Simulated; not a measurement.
# Thickness series of a Ir/BeO/Os junction, part 5 of 6

How fast does the current through Ir/BeO/Os fall with each added layer? The lower electrode is Ir fcc(111), the upper one Os hcp(0001); the barrier is BeO zinc blende(111) (whole bilayers). In the first transport cell, after relaxation, the nearest pair of electrode and barrier is Ir–O at 2.16 Å, along the normal, at the lower face and Os–Be at 2.64 Å, along the normal, at the upper one. All share a net of side 2.719 Å, which strains the lower electrode by -0.6 %, the upper one by -1.1 % and the barrier by +0.7 %, against typed lattice constants near PBE's. The first steps treat the bulk electrodes alone.

PBE DFT, plane waves, PAW files (the session's first sound run).

So far, transmission at the Fermi level (a spin, zone mean): step 5 (transmission over a wide range of energy) 5.7e-5; step 6 (conductance, atomic planes in the barrier 4, gap between the electrodes 7.51 Å) 0.0179; step 7 (conductance, atomic planes in the barrier 6, gap between the electrodes 9.71 Å) 8.1e-4; step 8 (conductance, 27 atoms) 4.5e-5.

## (9) Conductance on a fine mesh, atomic planes in the barrier 10, gap between the electrodes 14.13 Å

Level of this step: PBE DFT, plane waves, PAW files; ballistic transmission by layer matching between semi-infinite leads.

System of this step: Ir/BeO/Os. The cell holds 29 atoms: 8 Ir, 5 O, 5 Be and 11 Os. Cell: a = 2.719 Å, b = 2.719 Å, c = 65.638 Å, α = 90.0°, β = 90.0°, γ = 120.0°. Regions: left electrode, 8 atoms (8 Ir); barrier, 10 atoms (5 O and 5 Be); right electrode, 11 atoms (11 Os). Vacuum lies along c.

Barrier layers are added or taken out in the middle, and the relaxed faces stay.

Input file input.yaml:

```yaml
crystal:
  lattice:
    - [2.719, 0.0, 0.0]
    - [-1.3595, 2.3547230729, 0.0]
    - [0.0, 0.0, 65.6375081337]
  atoms:
    - { symbol: Ir, position: [0.66666667, 0.33333333, 0.1066463399] }
    - { symbol: Ir, position: [0.0, 0.0, 0.1408299415] }
    - { symbol: Ir, position: [0.33333333, 0.66666667, 0.1750135432] }
    - { symbol: Ir, position: [0.66666667, 0.33333333, 0.2091971449] }
    - { symbol: Ir, position: [0.0, 0.0, 0.2433807466] }
    - { symbol: Ir, position: [0.33333333, 0.66666667, 0.2775643483] }
    - { symbol: Ir, position: [0.66666667, 0.33333333, 0.31174795] }
    - { symbol: Ir, position: [0.0, 0.0, 0.3450129615] }
    - { symbol: O, position: [0.0, 0.0, 0.3779611499] }
    - { symbol: Be, position: [0.33333333, 0.66666667, 0.3852715717] }
    - { symbol: O, position: [0.33333333, 0.66666667, 0.4110070371] }
    - { symbol: Be, position: [0.66666667, 0.33333333, 0.4190641506] }
    - { symbol: O, position: [0.66666667, 0.33333333, 0.4446272712] }
    - { symbol: Be, position: [0.0, 0.0, 0.452678757] }
    - { symbol: O, position: [0.0, 0.0, 0.4782418776] }
    - { symbol: Be, position: [0.33333333, 0.66666667, 0.4862933633] }
    - { symbol: O, position: [0.33333333, 0.66666667, 0.5119088715] }
    - { symbol: Be, position: [0.66666667, 0.33333333, 0.5200238469] }
    - { symbol: Os, position: [0.66666667, 0.33333333, 0.5602483268] }
    - { symbol: Os, position: [0.33333333, 0.66666667, 0.5931350309] }
    - { symbol: Os, position: [0.66666667, 0.33333333, 0.6264926563] }
    - { symbol: Os, position: [0.33333333, 0.66666667, 0.6598502818] }
    - { symbol: Os, position: [0.66666667, 0.33333333, 0.6932079073] }
    - { symbol: Os, position: [0.33333333, 0.66666667, 0.7265655328] }
    - { symbol: Os, position: [0.66666667, 0.33333333, 0.7599231582] }
    - { symbol: Os, position: [0.33333333, 0.66666667, 0.7932807837] }
    - { symbol: Os, position: [0.66666667, 0.33333333, 0.8266384092] }
    - { symbol: Os, position: [0.33333333, 0.66666667, 0.8599960347] }
    - { symbol: Os, position: [0.66666667, 0.33333333, 0.8933536601] }
kpoints:
  mp_grid: { grid: [12, 12, 1] }
scf:
  occupations: { method: fermi_dirac, width: 0.1 }
  max_iter: 150
hamiltonian:
  xc: pbe
output:
  transmission:
    kmesh: [30, 30]
    e_range: [-0.26, 0.27]
    de: 0.0375
    leads: [[3, 4], [23, 25]]
```

Launch:

```bash
dft run input.yaml --threads 4 --pin off --max-ram 10240MiB --backend cpu --events-out ev --progress --plain --runs-dir out
```

Numbers of over 12 decimals in the logs are rounded to 6 here.

What it wrote:

```text
[...]
Crystal: 29 atoms, lattice volume = 420.244 Å³
Basis set: ecut = 420 eV, 8289 PW (Γ)
Bands: 212, of which v1, the nominal top of the filled ones, is band 176 counted from 1 (175 counted from 0)
Symmetry: 6 space group operations
[...]
k-points: 19 of 144 (time reversal used)
[...]
channels       : 1.615556e0 a spin
[...]
slowest decay  : 0.0493 /Å at (0.3333, 0.3333)
[...]
filled         : 9.5 meV under the level at which it is neutral
    channels       : 1.187778e0 a spin
[...]
slowest decay  : 0.0508 /Å at (0.1667, 0.1667)
  junction   : crystal 0 to crystal 1, 14.16 to 45.90 Å
    transmission   : 3.674054e-6 a spin
[...]
resistance     : 1.6720e2 Ω µm² beyond half of each lead's own
[key lines of the parts left out:]
SCF converged after 11 iterations
Free energy (F): -224023.826852 eV
Fermi energy:    16.870442 eV
```

It took 2.2 min on 4 threads of Intel Xeon Platinum 8259CL at 2.50GHz (Skylake/Cascade Lake), shared host; peak memory 2.7 GiB.

G = 6.0e9 S/m² (1/G = 167 Ω µm²), 0.091 times the step before of this kind. Apart from band edges and resonances, the largest error estimate is 27 %, from the mesh across the current. For edges and narrow resonances that could lie between the energies solved the program puts 65 %, while dropping every other energy moves G by 0.2 %. In the worse lead the potential repeats within 20 meV, which the program lets pass, though it still puts 27 % of error on the junction's conductance through them.

## (10) Conductance on a fine mesh, atomic planes in the barrier 12, gap between the electrodes 16.33 Å

System of this step: Ir/BeO/Os. The cell holds 31 atoms: 8 Ir, 6 O, 6 Be and 11 Os. Cell: a = 2.719 Å, b = 2.719 Å, c = 67.844 Å, α = 90.0°, β = 90.0°, γ = 120.0°. Regions: left electrode, 8 atoms (8 Ir); barrier, 12 atoms (6 O and 6 Be); right electrode, 11 atoms (11 Os). Vacuum lies along c.

Barrier layers are added or taken out in the middle, and the relaxed faces stay.

Input file input.yaml:

```yaml
crystal:
  lattice:
    - [2.719, 0.0, 0.0]
    - [-1.3595, 2.3547230729, 0.0]
    - [0.0, 0.0, 67.8438871321]
  atoms:
    - { symbol: Ir, position: [0.66666667, 0.33333333, 0.1031780503] }
    - { symbol: Ir, position: [0.0, 0.0, 0.136249953] }
    - { symbol: Ir, position: [0.33333333, 0.66666667, 0.1693218557] }
    - { symbol: Ir, position: [0.66666667, 0.33333333, 0.2023937584] }
    - { symbol: Ir, position: [0.0, 0.0, 0.2354656611] }
    - { symbol: Ir, position: [0.33333333, 0.66666667, 0.2685375638] }
    - { symbol: Ir, position: [0.66666667, 0.33333333, 0.3016094665] }
    - { symbol: Ir, position: [0.0, 0.0, 0.3337926529] }
    - { symbol: O, position: [0.0, 0.0, 0.3656693197] }
    - { symbol: Be, position: [0.33333333, 0.66666667, 0.3727419963] }
    - { symbol: O, position: [0.33333333, 0.66666667, 0.397640508] }
    - { symbol: Be, position: [0.66666667, 0.33333333, 0.4054355928] }
    - { symbol: O, position: [0.66666667, 0.33333333, 0.4301673646] }
    - { symbol: Be, position: [0.0, 0.0, 0.4379570047] }
    - { symbol: O, position: [0.0, 0.0, 0.4626887765] }
    - { symbol: Be, position: [0.33333333, 0.66666667, 0.4704784166] }
    - { symbol: O, position: [0.33333333, 0.66666667, 0.4952101884] }
    - { symbol: Be, position: [0.66666667, 0.33333333, 0.5029998285] }
    - { symbol: O, position: [0.66666667, 0.33333333, 0.5277822841] }
    - { symbol: Be, position: [0.0, 0.0, 0.535633349] }
    - { symbol: Os, position: [0.0, 0.0, 0.5745496721] }
    - { symbol: Os, position: [0.66666667, 0.33333333, 0.6063668541] }
    - { symbol: Os, position: [0.0, 0.0, 0.6386396425] }
    - { symbol: Os, position: [0.66666667, 0.33333333, 0.6709124309] }
    - { symbol: Os, position: [0.0, 0.0, 0.7031852193] }
    - { symbol: Os, position: [0.66666667, 0.33333333, 0.7354580077] }
    - { symbol: Os, position: [0.0, 0.0, 0.7677307961] }
    - { symbol: Os, position: [0.66666667, 0.33333333, 0.8000035845] }
    - { symbol: Os, position: [0.0, 0.0, 0.8322763729] }
    - { symbol: Os, position: [0.66666667, 0.33333333, 0.8645491613] }
    - { symbol: Os, position: [0.0, 0.0, 0.8968219497] }
kpoints:
  mp_grid: { grid: [12, 12, 1] }
scf:
  occupations: { method: fermi_dirac, width: 0.1 }
  max_iter: 150
hamiltonian:
  xc: pbe
output:
  transmission:
    kmesh: [30, 30]
    e_range: [-0.26, 0.27]
    de: 0.0375
    leads: [[3, 4], [25, 27]]
```

What it wrote:

```text
[...]
Crystal: 31 atoms, lattice volume = 434.370 Å³
Basis set: ecut = 420 eV, 8549 PW (Γ)
Bands: 216, of which v1, the nominal top of the filled ones, is band 180 counted from 1 (179 counted from 0)
Symmetry: 6 space group operations
[...]
k-points: 19 of 144 (time reversal used)
[...]
channels       : 1.615556e0 a spin
[...]
slowest decay  : 0.0493 /Å at (0.3333, 0.3333)
[...]
filled         : 10.3 meV under the level at which it is neutral
    channels       : 1.187778e0 a spin
[...]
slowest decay  : 0.0520 /Å at (0.1667, 0.1667)
  junction   : crystal 0 to crystal 1, 14.16 to 47.31 Å
    transmission   : 2.940113e-7 a spin
[...]
resistance     : 2.4325e3 Ω µm² beyond half of each lead's own
[key lines of the parts left out:]
SCF converged after 11 iterations
Free energy (F): -224687.013050 eV
Fermi energy:    16.603738 eV
```

Run time: 2.3 min. Hardware: 4 threads; peak memory 2.9 GiB; 8.4 min of CPU time.

G = 4.1e8 S/m² (1/G = 2432 Ω µm²), 0.069 times the step before of this kind. Apart from band edges and resonances, the largest error estimate is 16 %, from the mesh across the current. For edges and narrow resonances that could lie between the energies solved the program puts 383 %, while dropping every other energy moves G by 0.2 %. In the worse lead the potential repeats within 11 meV, which the program lets pass, though it still puts 13 % of error on the junction's conductance through them.

## (11) Comparing the runs

Times are for 4 threads of Intel Xeon Platinum 8259CL at 2.50GHz (Skylake/Cascade Lake), shared host. Results by setting:

| no. | gap between the electrodes (Å) | junction conductance (S/m²) | resistance-area product beyond the leads (Ω um²) | time | memory (GiB) |
| --- | --- | --- | --- | --- | --- |
| 1 | 7.51 | 2.04e13 | 0.04843 | 2.4 min | 2.2 |
| 2 | 9.71 | 1.54e12 | 0.6488 | 2 min | 2.4 |
| 3 | 11.92 | 6.56e10 | 15.24 | 2.7 min | 2.5 |
| 4 | 14.13 | 5.98e9 | 167.2 | 2.2 min | 2.7 |
| 5 | 16.33 | 4.11e8 | 2432 | 2.3 min | 2.9 |

The runs together. The transmission, zone mean by energy, zero at the Fermi level:

| energy (eV) | 7.51 | 9.71 | 11.92 | 14.13 | 16.33 |
| --- | --- | --- | --- | --- | --- |
| -0.260 | 0.0133 | 6.1e-4 | 6.6e-5 | 3.5e-6 | 3.9e-7 |
| -0.223 | 0.00920 | 5.5e-4 | 4.7e-5 | 3.4e-6 | 3.2e-7 |
| -0.185 | 0.00962 | 5.7e-4 | 5.0e-5 | 3.4e-6 | 3.2e-7 |
| -0.147 | 0.0101 | 6.2e-4 | 4.9e-5 | 3.4e-6 | 3.1e-7 |
| -0.110 | 0.00920 | 6.4e-4 | 4.5e-5 | 3.3e-6 | 2.8e-7 |
| -0.072 | 0.0107 | 7.1e-4 | 4.7e-5 | 3.6e-6 | 2.9e-7 |
| -0.035 | 0.0172 | 0.00115 | 5.7e-5 | 5.2e-6 | 3.5e-7 |
| 0.003 | 0.0179 | 8.1e-4 | 4.5e-5 | 3.7e-6 | 2.9e-7 |
| 0.040 | 0.0113 | 7.1e-4 | 4.0e-5 | 3.5e-6 | 2.7e-7 |
| 0.077 | 0.0101 | 7.7e-4 | 3.8e-5 | 3.5e-6 | 2.6e-7 |
| 0.115 | 0.00917 | 7.0e-4 | 3.5e-5 | 3.4e-6 | 2.5e-7 |
| 0.152 | 0.00919 | 8.5e-4 | 3.5e-5 | 3.6e-6 | 2.6e-7 |
| 0.190 | 0.0101 | 9.7e-4 | 3.8e-5 | 3.6e-6 | 2.7e-7 |
| 0.228 | 0.0128 | 0.00162 | 5.1e-5 | 4.0e-6 | 3.7e-7 |
| 0.265 | 0.0161 | 0.00105 | 4.9e-5 | 4.7e-6 | 2.7e-7 |

## (12) Decay with thickness

This step: Fit of the logarithm of the conductance against the barrier's thickness, from PBE DFT, plane waves, PAW files.

No new run: the logarithm is fitted against the thickness.

This step gave:

| Quantity | Value |
| --- | --- |
| decay constant of the conductance | 1.23 Å⁻¹ |
| r.m.s. misfit of ln G | 0.15 |

From the end points alone, β = ln(2.04e+13 / 4.11e+08) / 8.82 Å = 10.81 / 8.82 Å = 1.23 Å⁻¹.

## (13) A check of the settings, 27 atoms

This step: PBE DFT, plane waves, PAW files; ballistic transmission by layer matching between semi-infinite leads; changed: output.transmission.leads = null.

System of this step: Ir/BeO/Os. The cell holds 27 atoms: 8 Ir, 4 O, 4 Be and 11 Os. Cell: a = 2.719 Å, b = 2.719 Å, c = 63.431 Å, α = 90.0°, β = 90.0°, γ = 120.0°. Regions: left electrode, 8 atoms (8 Ir); barrier, 8 atoms (4 O and 4 Be); right electrode, 11 atoms (11 Os). Vacuum lies along c.

This run repeats an earlier one, its twin (the spectrum run, 8 atomic planes between the electrodes), with one setting changed (output.transmission.leads; files written aside). It is meant to test whether the program finds a usable lead, or takes the one named. The program's own search names more than two crystals here; the numbers shown are those of the junction that transmits most. Where the input is shown as a difference, that is against the step before, not the twin.

Input file input.yaml:

```yaml
crystal:
  lattice:
    - [2.719, 0.0, 0.0]
    - [-1.3595, 2.3547230729, 0.0]
    - [0.0, 0.0, 63.4311291353]
  atoms:
    - { symbol: Ir, position: [0.66666667, 0.33333333, 0.1103559103] }
    - { symbol: Ir, position: [0.0, 0.0, 0.1457285494] }
    - { symbol: Ir, position: [0.33333333, 0.66666667, 0.1811011884] }
    - { symbol: Ir, position: [0.66666667, 0.33333333, 0.2164738274] }
    - { symbol: Ir, position: [0.0, 0.0, 0.2518464665] }
    - { symbol: Ir, position: [0.33333333, 0.66666667, 0.2872191055] }
    - { symbol: Ir, position: [0.66666667, 0.33333333, 0.3225917445] }
    - { symbol: Ir, position: [0.0, 0.0, 0.3570138412] }
    - { symbol: O, position: [0.0, 0.0, 0.3911080945] }
    - { symbol: Be, position: [0.33333333, 0.66666667, 0.398672801] }
    - { symbol: O, position: [0.33333333, 0.66666667, 0.425303445] }
    - { symbol: Be, position: [0.66666667, 0.33333333, 0.433640816] }
    - { symbol: O, position: [0.66666667, 0.33333333, 0.4600931204] }
    - { symbol: Be, position: [0.0, 0.0, 0.4684246678] }
    - { symbol: O, position: [0.0, 0.0, 0.494931182] }
    - { symbol: Be, position: [0.33333333, 0.66666667, 0.5033284275] }
    - { symbol: Os, position: [0.33333333, 0.66666667, 0.5449520697] }
    - { symbol: Os, position: [0.0, 0.0, 0.5789827] }
    - { symbol: Os, position: [0.33333333, 0.66666667, 0.6135006322] }
    - { symbol: Os, position: [0.0, 0.0, 0.6480185644] }
    - { symbol: Os, position: [0.33333333, 0.66666667, 0.6825364966] }
    - { symbol: Os, position: [0.0, 0.0, 0.7170544288] }
    - { symbol: Os, position: [0.33333333, 0.66666667, 0.7515723609] }
    - { symbol: Os, position: [0.0, 0.0, 0.7860902931] }
    - { symbol: Os, position: [0.33333333, 0.66666667, 0.8206082253] }
    - { symbol: Os, position: [0.0, 0.0, 0.8551261575] }
    - { symbol: Os, position: [0.33333333, 0.66666667, 0.8896440897] }
kpoints:
  mp_grid: { grid: [12, 12, 1] }
scf:
  occupations: { method: fermi_dirac, width: 0.1 }
  max_iter: 150
hamiltonian:
  xc: pbe
output:
  transmission: { kmesh: [18, 18], e_range: [-2, 3], de: 0.1 }
  dos: { projected: true, e_range: [-6, 5], de: 0.05 }
  write_potential: true
  write_density: true
  volumetric_format: npy
```

What it wrote:

```text
[...]
Crystal: 27 atoms, lattice volume = 406.117 Å³
Basis set: ecut = 420 eV, 8017 PW (Γ)
Bands: 207, of which v1, the nominal top of the filled ones, is band 172 counted from 1 (171 counted from 0)
Symmetry: 6 space group operations
[...]
k-points: 19 of 144 (time reversal used)
[...]
SCF iter   1: F=—  HF=-223361.304024 eV  |F-HF|=—  |Δ(HF+E_count)|=         —  Δρ=2.32e-2  dr2=4.56e2  ethr=1.77e-3  ⟨swp⟩=7.0  Hψ=16391  notcnv=0  defer=80
[...]
SCF iter  11: F=-223360.640881 eV  HF=-223360.640881 eV  |F-HF|=2.67e-8  |Δ(HF+E_count)|=   2.07e-9  Δρ=1.48e-6  dr2=3.29e-8  ethr=2.91e-11  ⟨swp⟩=10.6  Hψ=10822  notcnv=0
SCF 1 converged in 11 iterations: F = -223360.640881 eV  dr2 = 3.29e-8
[...]
transmission: 563 of 5624 steps passed
transmission: 1125 of 5624 steps passed
[...]
transmission: 5624 of 5624 steps passed
[...]
SCF converged after 11 iterations
Free energy (F): -223360.640881 eV
[...]
Internal energy: -223360.125840 eV  (E = F + TS)
E sigma→0 (E₀):  -223360.383360 eV
Entropy (-TS):   -0.515041 eV (-19.076 meV/atom)
Fermi energy:    17.155941 eV
[...]
--- Band table (eV; the first three rows and the last of 19) ---
  k-point 0: bands = [... 168 lower, 15.9189, 15.9741, 15.9741, 16.0145, 16.0145, 16.0983, 16.2312, 16.2312, ... 31 higher]
  k-point 1: bands = [... 168 lower, 15.7385, 15.7741, 15.7933, 15.8493, 15.9718, 16.0326, 16.1112, 16.1172, ... 31 higher]
  k-point 2: bands = [... 168 lower, 15.4567, 15.5196, 15.5980, 15.7199, 15.7994, 15.8905, 15.8962, 16.0846, ... 31 higher]
  k-point 18: bands = [... 168 lower, 17.3959, 17.4244, 17.5239, 17.6763, 17.6905, 17.6948, 18.0353, 18.0760, ... 31 higher]
--- Transmission ---
  basis      : 55 plane waves across, 105 finite elements along
  points     : 37, standing for a mesh of 18 x 18
[...]
channels       : 1.524691e0 a spin
[...]
slowest decay  : 0.0518 /Å at (0.3333, 0.3333)
  crystal 1  : O1Be1, at the sites [12, 14], period 2.2092 Å, over 6.63 Å; its Hamiltonian steps by up to 1077.1 meV: too much for a lead, lay more layers or, if its atoms are ordered, name the step of that order
[...]
channels       : 0.000000e0 a spin
    conductance    : none, crystal 1 has no channel at the energies, or these end too early or step too widely for 300 K: set another output.transmission.e_range or a lower de, or, where they end at an eighth of basis.ecutwfc, a higher one
    slowest decay  : 0.4271 /Å at (0.0000, 0.0000)
[...]
channels       : 1.132716e0 a spin
[...]
slowest decay  : 0.0539 /Å at (0.1667, 0.1667)
  junction   : crystal 0 to crystal 1, 14.16 to 28.08 Å
    transmission   : 0.000000e0 a spin
[...]
junction   : crystal 0 to crystal 2, 14.16 to 43.69 Å
    transmission   : 5.770795e-5 a spin
[...]
junction   : crystal 1 to crystal 2, 30.29 to 43.69 Å
    transmission   : 0.000000e0 a spin
[...]
junction   : crystal 0 to crystal 0, 14.16 to 75.34 Å
    transmission   : 7.521337e-14 a spin
[...]
junction   : crystal 1 to crystal 0, 30.29 to 75.34 Å
    transmission   : 0.000000e0 a spin
[...]
junction   : crystal 2 to crystal 0, 48.07 to 75.34 Å
    transmission   : 2.321855e-11 a spin
[...]
junction   : crystal 1 to crystal 1, 30.29 to 91.51 Å
    transmission   : 0.000000e0 a spin
[...]
junction   : crystal 2 to crystal 1, 48.07 to 91.51 Å
    transmission   : 0.000000e0 a spin
[...]
junction   : crystal 2 to crystal 2, 48.07 to 107.12 Å
    transmission   : 9.626572e-15 a spin
[...]
```

Wall time 4 min (4 threads); peak memory 3 GiB; 13 min of CPU time.

This number moved little. The transmission at the Fermi level, both spins, is 1.2e-4 against 1.1e-4 in the twin: no change within 1 %, at 1.4 times the CPU time.

The two runs compared:

| quantity | this run | sound run | difference |
| --- | --- | --- | --- |
| transmission at the Fermi level (a spin, zone mean) | 5.771e-5 | 5.736e-5 | 3.5e-7 |

(Continued in part 6 of 6.)

[Logs are printed without paths, hosts, clocks, repeated set-up lines and the standing remarks that a program may print on its own settings, such as how far it seeks lower states.]

[Hosts, paths, dates, database ids (printed as entryN), source tags and the programs' standing remarks are cut or masked in the printed files.]
